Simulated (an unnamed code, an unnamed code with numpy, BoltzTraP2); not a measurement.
# Band extrema and thermoelectric coefficients of CsCuI2 (invented, CuAu-ordered zincblende type), part 2 of 2

How do electrons and holes move in CsCuI2 (invented, CuAu-ordered zincblende type)? Find the band edges, their curvature and the transport coefficients against doping.

unnamed code; DFT PBE, scalar-relativistic, plane waves, PAW.

So far, gap on the ground-state mesh (eV): step 2 (a first look on a coarse mesh) 1.20; step 3 (rough relaxation) 1.34; step 4 (relaxing the structure) 1.31; step 5 (tight relaxation) 1.31; step 6 (band mesh and path) 1.31. The relaxed cell has a = 4.761, c = 8.215 Å (conventional setting).

**9. Curvature at the band edges**

Central differences along 13 directions give the curvature at each extremum. Two step lengths are used, which the caption names.

Input file input.yaml:

```yaml
crystal:
  lattice:
    - [4.7606899154, 0.0, 0.0]
    - [0.0, 4.7606899154, 0.0]
    - [0.0, 0.0, 8.2149608514]
  atoms:
    - { symbol: Cs, position: [0.0, 0.0, 0.0] }
    - { symbol: Cu, position: [0.5, 0.5, 0.5] }
    - { symbol: I, position: [0.0, 0.5, 0.3424236186] }
    - { symbol: I, position: [0.5, 0.0, 0.6575763814] }
kpoints:
  mp_grid: { grid: [6, 6, 4] }
hamiltonian:
  xc: pbe
scf:
  occupations: { method: gaussian, width: 0.01 }
  n_extra_bands: 10
output:
  eigenvalues: true
  eigenstates:
    kpoints:
      - [0.0, 0.0, 0.0]
      - [0.006061499, 0.0, 0.0]
      - [0.0, 0.006061499, 0.0]
      - [0.0, 0.0, 0.010459613]
      - [0.004286127, 0.004286127, 0.0]
      - [0.004286127, -0.004286127, 0.0]
      - [0.004286127, 0.0, 0.007396063]
      - [0.004286127, 0.0, -0.007396063]
      [... 151 more points cut here ...]
checkpoint:
  read: start.run
  write: ck
  compress: false
  write_wavefunctions: false
  write_every: 100000
```

Started as:

```sh
$ dft run input.yaml --threads 2 --pin off --max-ram 5120MiB --backend cpu --events-out ev --progress --plain --runs-dir out
```

Wall time 49 s (2 threads of Intel Xeon Platinum 8259CL at 2.50GHz (Skylake/Cascade Lake), shared host); peak memory 0.9 GiB.

This step gave:

```yaml
gap: 1.278 eV
least_direct_gap_at_the_extrema: 1.365 eV
```

Principal masses from central differences at 0.008 and 0.03 1/Å; none where several bands meet, where no mass tensor could be fitted or where the gap at the point is too small for a parabola. Band extrema:

| band | point | k1 | k2 | k3 | valleys in the zone | degeneracy | E - E_VBM (eV) | direct gap there (eV) | m1 (m_e) | m2 (m_e) | m3 (m_e) | DOS mass of one valley (m_e) | conductivity mass (m_e) | non-parabolicity (1/eV) |
| --- | --- | --- | --- | --- | --- | --- | --- | --- | --- | --- | --- | --- | --- | --- |
| conduction | Γ | 0 | 0 | 0 | 1 | 1 | 1.278 | 1.365 | 0.286 | 0.286 | 0.357 | 0.308 | 0.306 | - |
| valence | Γ-M 0.21 | 0.1032 | 0.1032 | 0 | 4 | 1 | 0 | 1.705 | 1.52 | 1.85 | 2.87 | 2 | 1.94 | - |
| valence | Z | 0 | 0 | -0.5 | 1 | 2 | -0.0423 | 2.304 | - | - | - | - | - | - |

Cartesian directions of the cell. Directional masses, by row:

| band | point | branch from the edge | offset from the edge (eV) | m along 100 (m_e) | m along 010 (m_e) | m along 001 (m_e) | m along 110 (m_e) | m along 101 (m_e) | m along 011 (m_e) | m along 111 (m_e) |
| --- | --- | --- | --- | --- | --- | --- | --- | --- | --- | --- |
| conduction | Γ | 1 | 0 | 0.286 | 0.286 | 0.357 | 0.286 | 0.318 | 0.318 | 0.306 |
| valence | Γ-M 0.21 | 1 | 0 | 1.67 | 1.67 | 2.87 | 1.52 | 2.11 | 2.11 | 1.8 |
| valence | Z | 1 | 0 | 4.62 | 4.62 | 4.73 | 8.13 | 4.67 | 4.67 | 6.71 |
| valence | Z | 2 | 0 | 1.34 | 1.34 | 4.73 | 1.18 | 2.09 | 2.09 | 1.57 |

The band alignment (eV, zero at the valence-band maximum):

|  | energy (eV) |
| --- | --- |
| conduction Γ | 1.28 |
| valence Γ-M 0.21 | 0.00 |
| valence Z | -0.04 |
| valence Z | -0.04 |

The refined gap is 1.278 eV, 34 meV under the value on the ground-state mesh, which misses an extremum. Spin–orbit coupling is left out, and with these heavy atoms it can move the edges and change the masses.

**10. Transport from the interpolated bands**

Boltzmann transport with one relaxation time: doping only moves the chemical potential, and τ drops out of the Seebeck and Hall coefficients.

This step: DFT PBE, scalar-relativistic, plane waves, PAW (unnamed code with numpy post-processing).

This step gave:

* hole density-of-states mass at 300 K: 6.69 m_e, all valleys
* electron density-of-states mass at 300 K: 0.322 m_e, all valleys; rough where light
* gap used: 1.278 eV

Rigid bands, constant relaxation time; rows that the mesh does not resolve are left out; y agrees with x. Transport, by row, the first 40 of 48 rows:

| T (K) | doping (cm^-3, + holes) | mu - E_VBM (eV) | S x (uV/K) | S z (uV/K) | sigma/tau x (1/(Ω m s)) | sigma/tau z (1/(Ω m s)) | kappa_e/tau x (W/(m K s)) | kappa_e/tau z (W/(m K s)) | S² sigma/tau x (W/(m K² s)) | S² sigma/tau z (W/(m K² s)) | R_H, B along z (cm³/C) | Lorenz number (1e-8 V²/K²) | conductivity mass (m_e) | minority/majority carriers | mean S with tau ~ 1/DOS (uV/K) |
| --- | --- | --- | --- | --- | --- | --- | --- | --- | --- | --- | --- | --- | --- | --- | --- |
| 300 | -1.00e21 | 2.086 | -12.3 | -13.4 | 4.84e19 | 4.66e19 | 3.54e14 | 3.32e14 | 7.27e9 | 8.40e9 | -0.00482 | 2.42 | 0.59 | 3.90e-36 | 0.3 |
| 300 | -3.00e20 | 1.709 | -24.8 | -24.2 | 1.98e19 | 1.61e19 | 1.44e14 | 1.18e14 | 1.23e10 | 9.44e9 | -0.0198 | 2.42 | 0.455 | 2.80e-29 | -7.7 |
| 300 | -1.00e20 | 1.504 | -46.2 | -44.5 | 7.82e18 | 6.75e18 | 5.51e13 | 4.69e13 | 1.67e10 | 1.34e10 | -0.0616 | 2.34 | 0.378 | 2.30e-25 | -22.2 |
| 300 | -3.00e19 | 1.379 | -92.9 | -96.1 | 2.60e18 | 2.21e18 | 1.68e13 | 1.41e13 | 2.24e10 | 2.04e10 | -0.207 | 2.15 | 0.343 | 9.70e-23 | -62.1 |
| 300 | -1.00e19 | 1.317 | -161.5 | -166.5 | 9.01e17 | 7.40e17 | 5.34e12 | 4.44e12 | 2.35e10 | 2.05e10 | -0.625 | 1.98 | 0.333 | 3.20e-21 | -123.4 |
| 300 | -3.00e18 | 1.273 | -253.9 | -259.4 | 2.75e17 | 2.22e17 | 1.55e12 | 1.28e12 | 1.77e10 | 1.49e10 | -2.09 | 1.89 | 0.329 | 6.00e-20 | -210.9 |
| 300 | -1.00e18 | 1.241 | -345.1 | -350.7 | 9.21e16 | 7.39e16 | 5.09e11 | 4.20e11 | 1.10e10 | 9.08e9 | -6.27 | 1.86 | 0.328 | 6.30e-19 | -300.3 |
| 300 | -1.00e17 | 1.179 | -541.9 | -547.5 | 9.24e15 | 7.39e15 | 5.05e10 | 4.17e10 | 2.71e9 | 2.21e9 | -62.7 | 1.84 | 0.327 | 6.70e-17 | -496.1 |
| 300 | 1.00e17 | 0.2165 | 913.7 | 873.7 | 1.13e15 | 3.71e14 | 6.48e9 | 1.15e9 | 9.46e8 | 2.83e8 | 55.6 | 1.79 | 3.21 | 6.80e-17 | 834.4 |
| 300 | 1.00e18 | 0.157 | 715.3 | 675.3 | 1.13e16 | 3.70e15 | 6.48e10 | 1.15e10 | 5.80e9 | 1.69e9 | 5.55 | 1.79 | 3.21 | 6.80e-19 | 636 |
| 300 | 3.00e18 | 0.1285 | 620.8 | 580.7 | 3.40e16 | 1.11e16 | 1.94e11 | 3.46e10 | 1.31e10 | 3.74e9 | 1.85 | 1.79 | 3.21 | 7.50e-20 | 541.5 |
| 300 | 1.00e19 | 0.0973 | 517.4 | 477.1 | 1.13e17 | 3.69e16 | 6.48e11 | 1.15e11 | 3.02e10 | 8.39e9 | 0.554 | 1.79 | 3.22 | 6.70e-21 | 438.1 |
| 300 | 3.00e19 | 0.0685 | 423.7 | 382.8 | 3.36e17 | 1.10e17 | 1.94e12 | 3.44e11 | 6.04e10 | 1.60e10 | 0.183 | 1.8 | 3.24 | 7.30e-22 | 344.7 |
| 300 | 1.00e20 | 0.0361 | 323.4 | 280.4 | 1.10e18 | 3.52e17 | 6.39e12 | 1.13e12 | 1.15e11 | 2.77e10 | 0.0538 | 1.82 | 3.32 | 6.30e-23 | 245.2 |
| 300 | 3.00e20 | 0.0042 | 237.6 | 189.4 | 3.12e18 | 9.60e17 | 1.87e13 | 3.26e12 | 1.76e11 | 3.44e10 | 0.0168 | 1.88 | 3.53 | 6.10e-24 | 162.7 |
| 300 | 1.00e21 | -0.0383 | 157.9 | 96.8 | 9.20e18 | 2.37e18 | 5.80e13 | 9.93e12 | 2.29e11 | 2.22e10 | 0.00411 | 2.02 | 4.07 | 3.50e-25 | 100.1 |
| 600 | -1.00e21 | 2.079 | -25.3 | -23.8 | 4.80e19 | 4.52e19 | 6.99e14 | 5.92e14 | 3.07e10 | 2.57e10 | -0.00479 | 2.35 | 0.599 | 4.50e-18 | 1.7 |
| 600 | -3.00e20 | 1.701 | -49.1 | -50.2 | 1.96e19 | 1.61e19 | 2.73e14 | 2.34e14 | 4.73e10 | 4.05e10 | -0.0198 | 2.36 | 0.459 | 2.20e-14 | -16.8 |
| 600 | -1.00e20 | 1.492 | -89.2 | -86.6 | 7.63e18 | 6.50e18 | 9.97e13 | 8.35e13 | 6.07e10 | 4.88e10 | -0.0616 | 2.17 | 0.389 | 3.80e-12 | -48.5 |
| 600 | -3.00e19 | 1.357 | -160.5 | -161.6 | 2.48e18 | 2.12e18 | 2.96e13 | 2.45e13 | 6.40e10 | 5.53e10 | -0.207 | 1.97 | 0.358 | 1.80e-10 | -115.7 |
| 600 | -1.00e19 | 1.276 | -243.4 | -246.2 | 8.53e17 | 7.18e17 | 9.63e12 | 7.94e12 | 5.05e10 | 4.35e10 | -0.624 | 1.87 | 0.349 | 2.50e-9 | -195.8 |
| 600 | -3.00e18 | 1.204 | -342.7 | -346.2 | 2.59e17 | 2.16e17 | 2.85e12 | 2.35e12 | 3.04e10 | 2.59e10 | -2.08 | 1.83 | 0.346 | 3.30e-8 | -293.7 |
| 600 | -1.00e18 | 1.145 | -436 | -439.7 | 8.65e16 | 7.22e16 | 9.48e11 | 7.80e11 | 1.65e10 | 1.40e10 | -6.25 | 1.82 | 0.345 | 3.20e-7 | -386.5 |
| 600 | -1.00e17 | 1.025 | -633.8 | -637.6 | 8.67e15 | 7.22e15 | 9.47e10 | 7.79e10 | 3.48e9 | 2.94e9 | -62.5 | 1.81 | 0.344 | 3.20e-5 | -584.1 |
| 600 | 1.00e17 | 0.4903 | 1014 | 944.5 | 9.21e14 | 1.91e14 | 9.66e9 | 1.82e9 | 9.48e8 | 1.71e8 | 37.5 | 1.73 | 4.16 | 3.20e-5 | 888.5 |
| 600 | 1.00e18 | 0.3712 | 816.8 | 749.1 | 9.21e15 | 1.91e15 | 8.58e10 | 9.64e9 | 6.14e9 | 1.07e9 | 3.77 | 1.49 | 4.16 | 3.20e-7 | 764.8 |
| 600 | 3.00e18 | 0.3144 | 722.2 | 654.4 | 2.76e16 | 5.73e15 | 2.57e11 | 2.87e10 | 1.44e10 | 2.45e9 | 1.26 | 1.48 | 4.16 | 3.60e-8 | 670.9 |
| 600 | 1.00e19 | 0.252 | 618.5 | 550.7 | 9.20e16 | 1.91e16 | 8.57e11 | 9.55e10 | 3.52e10 | 5.78e9 | 0.377 | 1.48 | 4.16 | 3.20e-9 | 567.4 |
| 600 | 3.00e19 | 0.195 | 524 | 456.1 | 2.76e17 | 5.69e16 | 2.57e12 | 2.86e11 | 7.57e10 | 1.18e10 | 0.125 | 1.49 | 4.17 | 3.60e-10 | 473.3 |
| 600 | 1.00e20 | 0.1318 | 421 | 352.7 | 9.16e17 | 1.87e17 | 8.53e12 | 9.49e11 | 1.62e11 | 2.32e10 | 0.037 | 1.49 | 4.19 | 3.20e-11 | 371.4 |
| 600 | 3.00e20 | 0.0724 | 328.1 | 259 | 2.72e18 | 5.35e17 | 2.53e13 | 2.81e12 | 2.93e11 | 3.59e10 | 0.0119 | 1.49 | 4.25 | 3.30e-12 | 281.9 |
| 600 | 1.00e21 | 0.001 | 229.4 | 158.6 | 8.83e18 | 1.54e18 | 8.23e13 | 8.87e12 | 4.65e11 | 3.86e10 | 0.00318 | 1.51 | 4.4 | 2.50e-13 | 194.3 |
| 900 | -1.00e21 | 2.067 | -40.2 | -31.2 | 4.74e19 | 4.29e19 | 1.05e15 | 7.60e14 | 7.65e10 | 4.19e10 | -0.00472 | 2.3 | 0.614 | 6.20e-12 | 3.4 |
| 900 | -3.00e20 | 1.688 | -72.7 | -75.6 | 1.91e19 | 1.59e19 | 3.84e14 | 3.33e14 | 1.01e11 | 9.11e10 | -0.0197 | 2.26 | 0.468 | 2.70e-9 | -28.6 |
| 900 | -1.00e20 | 1.472 | -126.4 | -124.7 | 7.36e18 | 6.22e18 | 1.36e14 | 1.16e14 | 1.18e11 | 9.66e10 | -0.0615 | 2.06 | 0.404 | 1.30e-7 | -75.4 |
| 900 | -3.00e19 | 1.319 | -209 | -208.7 | 2.36e18 | 2.00e18 | 4.07e13 | 3.40e13 | 1.03e11 | 8.73e10 | -0.207 | 1.91 | 0.377 | 3.20e-6 | -155.8 |
| 900 | -1.00e19 | 1.215 | -296.6 | -297.2 | 8.06e17 | 6.82e17 | 1.35e13 | 1.12e13 | 7.09e10 | 6.02e10 | -0.624 | 1.85 | 0.369 | 3.70e-5 | -242.3 |
| 900 | -3.00e18 | 1.114 | -397.6 | -398.7 | 2.44e17 | 2.06e17 | 4.06e12 | 3.34e12 | 3.86e10 | 3.27e10 | -2.08 | 1.83 | 0.366 | 4.50e-4 | -342.9 |
| 900 | -1.00e18 | 1.027 | -490.5 | -492.3 | 8.19e16 | 6.90e16 | 1.45e12 | 1.13e12 | 1.97e10 | 1.67e10 | -6.21 | 1.92 | 0.365 | 0.0041 | -436.3 |
| 900 | -1.00e17 | 0.869 | -621.4 | -659.4 | 1.10e16 | 9.10e15 | 9.63e11 | 2.57e11 | 4.25e9 | 3.96e9 | -45.1 | 7.79 | - | 0.24 | -610.5 |

Mean of the diagonal. The Seebeck coefficient by p-type doping:

| p-type doping (cm^-3) | 300 K (μV/K) | 600 K (μV/K) | 900 K (μV/K) |
| --- | --- | --- | --- |
| 1.0e17 | 900 | 991 | -381 |
| 1.0e18 | 702 | 794 | 677 |
| 3.0e18 | 607 | 700 | 716 |
| 1.0e19 | 504 | 596 | 630 |
| 3.0e19 | 410 | 501 | 537 |
| 1.0e20 | 309 | 398 | 433 |
| 3.0e20 | 222 | 305 | 339 |
| 1.0e21 | 138 | 206 | 236 |

The density of states has structure finer than the step of the table below, so its rows give means over 0.2 eV, whole bins alone (the curve runs from -1.5 to 2.76 eV). Peaks (eV: height): -1.00: 29.1, -0.88: 17.5, -0.56: 14.3.

Density of states against energy, zero at the valence-band maximum; means over each step:

energy (eV), density of states (states/eV/cell) and a bar:
```
     -1.4        0.2 
     -1.2        0.0 
     -1.0       11.9 ##############################
     -0.8       10.8 ###########################
     -0.6        9.5 ########################
     -0.4        6.8 #################
     -0.2        8.2 #####################
      0.0        2.7 #######
      0.2        0.0 
      0.4        0.0 
      0.6        0.0 
      0.8        0.0 
      1.0        0.0 
      1.2        0.0 
      1.4        0.1 
      1.6        0.2 
      1.8        0.3 #
      2.0        0.4 #
      2.2        0.6 ##
      2.4        1.4 ####
      2.6        2.1 #####
```

The hot, lightly doped rows show conduction by both carriers. Its onset is set by the gap, which a semilocal level does not get right.

Settings: bands on 12×12×8 points, 915 star functions (5 a point), sums on 72×72×42; no shift of the gap.

The thermal density-of-states mass of electrons, 0.32 mₑ, agrees with 0.31 mₑ from the curvature and the valley count.

**11. The same bands in BoltzTraP2**

A public code on the same bands checks the own sums.

This step: DFT PBE, scalar-relativistic, plane waves, PAW; rigid bands, constant relaxation time (BoltzTraP2 26.3.1).

Started as:

```sh
$ btp2 -vv -n 2 interpolate -m 3 -e -0.1 -E 0.1 boltztrap.boltztrap
$ btp2 -vv -n 2 integrate interpolation.bt2 200:900:200
```

Run time: 7.2 s. Hardware: 2 threads; peak memory 0.9 GiB.

Resolved: 1.6 or more steps of the interpolation mesh to the thermal or Fermi wavevector, and some 400 points in the thermal shell; interpolated between the rows of .condtens and .halltens to the stated doping; y agrees with x. Transport, by row, the first 40 of 48 rows:

| T (K) | doping (cm^-3, + holes) | mu - E_VBM (eV) | S x (uV/K) | S z (uV/K) | sigma/tau x (1/(Ω m s)) | sigma/tau z (1/(Ω m s)) | kappa_e/tau x (W/(m K s)) | kappa_e/tau z (W/(m K s)) | R_H xyz, B along z (cm³/C) | resolved by the mesh |
| --- | --- | --- | --- | --- | --- | --- | --- | --- | --- | --- |
| 200 | -1.00e21 | 2.088 | -8.6 | -32.2 | 4.24e19 | 4.53e19 | 2.49e14 | 2.08e14 | -0.00628 | no |
| 200 | -3.00e20 | 1.711 | -31.8 | -21.2 | 1.87e19 | 1.44e19 | 1.00e14 | 8.99e13 | -0.0198 | no |
| 200 | -1.00e20 | 1.506 | -28.3 | 2.6 | 8.76e18 | 6.85e18 | 3.30e13 | 3.35e13 | -0.056 | no |
| 200 | -3.00e19 | 1.385 | -81.5 | -62.5 | 2.96e18 | 2.47e18 | 9.79e12 | 8.97e12 | -0.185 | no |
| 200 | -1.00e19 | 1.325 | -108.1 | -139.5 | 9.08e17 | 6.66e17 | 4.22e12 | 3.06e12 | -0.631 | no |
| 200 | -1.00e18 | 1.264 | -302.4 | -283.1 | 9.11e16 | 6.80e16 | 2.87e11 | 3.20e11 | -6.48 | no |
| 200 | 1.00e18 | 0.0931 | 641.6 | 627.2 | 1.42e16 | 5.26e15 | 5.08e10 | 1.25e10 | 6.02 | yes |
| 200 | 1.00e19 | 0.0532 | 444.1 | 429.3 | 1.41e17 | 5.22e16 | 5.08e11 | 1.24e11 | 0.601 | yes |
| 200 | 3.00e19 | 0.0337 | 351.4 | 335.6 | 4.16e17 | 1.54e17 | 1.52e12 | 3.69e11 | 0.2 | yes |
| 200 | 1.00e20 | 0.0111 | 253.9 | 235.2 | 1.32e18 | 4.88e17 | 4.99e12 | 1.19e12 | 0.0589 | yes |
| 200 | 3.00e20 | -0.0126 | 175.2 | 148.4 | 3.53e18 | 1.27e18 | 1.44e13 | 3.26e12 | 0.0186 | yes |
| 200 | 1.00e21 | -0.0468 | 112.4 | 62.8 | 9.27e18 | 2.82e18 | 4.32e13 | 8.96e12 | 0.00453 | yes |
| 400 | -1.00e21 | 2.085 | -17.9 | -28.5 | 4.68e19 | 4.47e19 | 4.88e14 | 4.29e14 | -0.00507 | yes |
| 400 | -3.00e20 | 1.707 | -33.4 | -33.2 | 1.96e19 | 1.60e19 | 1.92e14 | 1.58e14 | -0.0197 | no |
| 400 | -1.00e20 | 1.501 | -62 | -54.3 | 7.86e18 | 6.75e18 | 6.89e13 | 6.10e13 | -0.0612 | no |
| 400 | -3.00e19 | 1.374 | -116.7 | -121.8 | 2.62e18 | 2.20e18 | 2.06e13 | 1.76e13 | -0.203 | no |
| 400 | -1.00e19 | 1.306 | -194 | -205.7 | 8.92e17 | 7.17e17 | 6.92e12 | 5.45e12 | -0.62 | no |
| 400 | -1.00e18 | 1.212 | -382.5 | -393.1 | 9.03e16 | 7.00e16 | 6.59e11 | 5.50e11 | -6.26 | no |
| 400 | 1.00e18 | 0.2259 | 762.3 | 706.9 | 1.02e16 | 2.83e15 | 7.50e10 | 1.11e10 | 4.85 | yes |
| 400 | 1.00e19 | 0.1464 | 564.2 | 508.6 | 1.02e17 | 2.82e16 | 7.52e11 | 1.11e11 | 0.484 | yes |
| 400 | 3.00e19 | 0.1082 | 470.1 | 414.2 | 3.03e17 | 8.39e16 | 2.25e12 | 3.33e11 | 0.16 | yes |
| 400 | 1.00e20 | 0.0656 | 368.4 | 311.4 | 9.99e17 | 2.72e17 | 7.45e12 | 1.10e12 | 0.0472 | yes |
| 400 | 3.00e20 | 0.0247 | 279.2 | 219.1 | 2.91e18 | 7.59e17 | 2.19e13 | 3.23e12 | 0.0149 | yes |
| 400 | 1.00e21 | -0.0271 | 190.2 | 123.6 | 9.07e18 | 2.01e18 | 6.89e13 | 1.00e13 | 0.00374 | yes |
| 600 | -1.00e21 | 2.08 | -25.4 | -28.9 | 4.76e19 | 4.43e19 | 7.05e14 | 5.99e14 | -0.00484 | yes |
| 600 | -3.00e20 | 1.701 | -48.8 | -50 | 1.96e19 | 1.60e19 | 2.74e14 | 2.35e14 | -0.0197 | no |
| 600 | -1.00e20 | 1.492 | -89.9 | -85.3 | 7.63e18 | 6.55e18 | 9.93e13 | 8.39e13 | -0.0617 | no |
| 600 | -3.00e19 | 1.357 | -159.5 | -163.1 | 2.50e18 | 2.13e18 | 2.97e13 | 2.41e13 | -0.207 | no |
| 600 | -1.00e19 | 1.276 | -242.8 | -250 | 8.59e17 | 7.11e17 | 9.66e12 | 7.72e12 | -0.621 | no |
| 600 | -1.00e18 | 1.145 | -435.6 | -444.1 | 8.70e16 | 7.07e16 | 9.49e11 | 7.61e11 | -6.23 | no |
| 600 | 1.00e18 | 0.3713 | 816.6 | 748.9 | 9.21e15 | 1.91e15 | 8.58e10 | 9.60e9 | 3.78 | yes |
| 600 | 1.00e19 | 0.2522 | 618.3 | 550.6 | 9.21e16 | 1.91e16 | 8.59e11 | 9.60e10 | 0.378 | yes |
| 600 | 3.00e19 | 0.1951 | 523.8 | 456 | 2.76e17 | 5.69e16 | 2.57e12 | 2.88e11 | 0.125 | yes |
| 600 | 1.00e20 | 0.1319 | 420.8 | 352.6 | 9.16e17 | 1.87e17 | 8.55e12 | 9.53e11 | 0.0371 | yes |
| 600 | 3.00e20 | 0.0725 | 328 | 259 | 2.72e18 | 5.35e17 | 2.54e13 | 2.82e12 | 0.0119 | yes |
| 600 | 1.00e21 | 0.0011 | 229.3 | 158.6 | 8.83e18 | 1.54e18 | 8.23e13 | 8.89e12 | 0.00318 | yes |
| 800 | -1.00e21 | 2.072 | -34.8 | -31.1 | 4.74e19 | 4.33e19 | 9.35e14 | 7.21e14 | -0.00476 | yes |
| 800 | -3.00e20 | 1.693 | -64.7 | -67.4 | 1.93e19 | 1.60e19 | 3.49e14 | 3.05e14 | -0.0197 | no |
| 800 | -1.00e20 | 1.48 | -115.1 | -111.8 | 7.45e18 | 6.34e18 | 1.25e14 | 1.06e14 | -0.0616 | no |
| 800 | -3.00e19 | 1.333 | -193.9 | -195.1 | 2.41e18 | 2.05e18 | 3.74e13 | 3.05e13 | -0.207 | yes |

Where its mesh resolves the carriers it lies within 2 µV/K of the own sums, in the mean over directions.

**12. What came out**

```json
{
 "gap": "1.278 eV, indirect",
 "valence-band maximum": "Γ–M at 0.21",
 "conduction-band minimum": "Γ",
 "electron masses (mₑ)": "0.286, 0.286, 0.357",
 "hole masses (mₑ)": "1.52, 1.85, 2.87",
 "hole valleys": "4",
 "Seebeck coefficient at 300 K, n-type 1e19 cm⁻³ (x, y, z)": "-162, -162, -166 µV/K",
 "Seebeck coefficient at 300 K, p-type 1e19 cm⁻³ (x, y, z)": "517, 517, 477 µV/K"
}
```

In words: CsCuI2 (invented, CuAu-ordered zincblende type) has an indirect gap of 1.28 eV at this level, from Γ–M at 0.21 to Γ, with conductivity masses of 0.31 mₑ (from the curvature) for electrons and 1.9 mₑ for holes. At 1e20 cm⁻³ and 300 K the power factor over τ is larger for holes, by a factor of 5.5; equal relaxation times are assumed, which favours heavy bands. At low doping and high temperature, carriers excited across this gap cut the Seebeck coefficient and raise the Lorenz number. BoltzTraP2 and the finer own interpolation differ by 0 µV/K in the median over 7 shared points, 2 at most. Between 1e17 and 1e18 cm⁻³ the Seebeck coefficient of holes falls by 198 µV/K, the (k/e) ln 10 = 198 µV/K a decade of a non-degenerate gas. Semilocal functionals usually give gaps that are too small, and light masses that are too light along with them. Spin–orbit coupling is left out, which can shift and split bands of the heavier elements. The structure was built on a prototype and is not known to exist; its stability against other structures was not tested.

[Launcher and loader lines and one remark on files are left out of these logs.]

[Logs are printed without paths, hosts, clocks, repeated set-up lines and the standing remarks that a program may print on its own settings, such as how far it seeks lower states.]

[Hosts, paths, dates, database ids (printed as entryN), source tags and the programs' standing remarks are cut or masked in the printed files.]
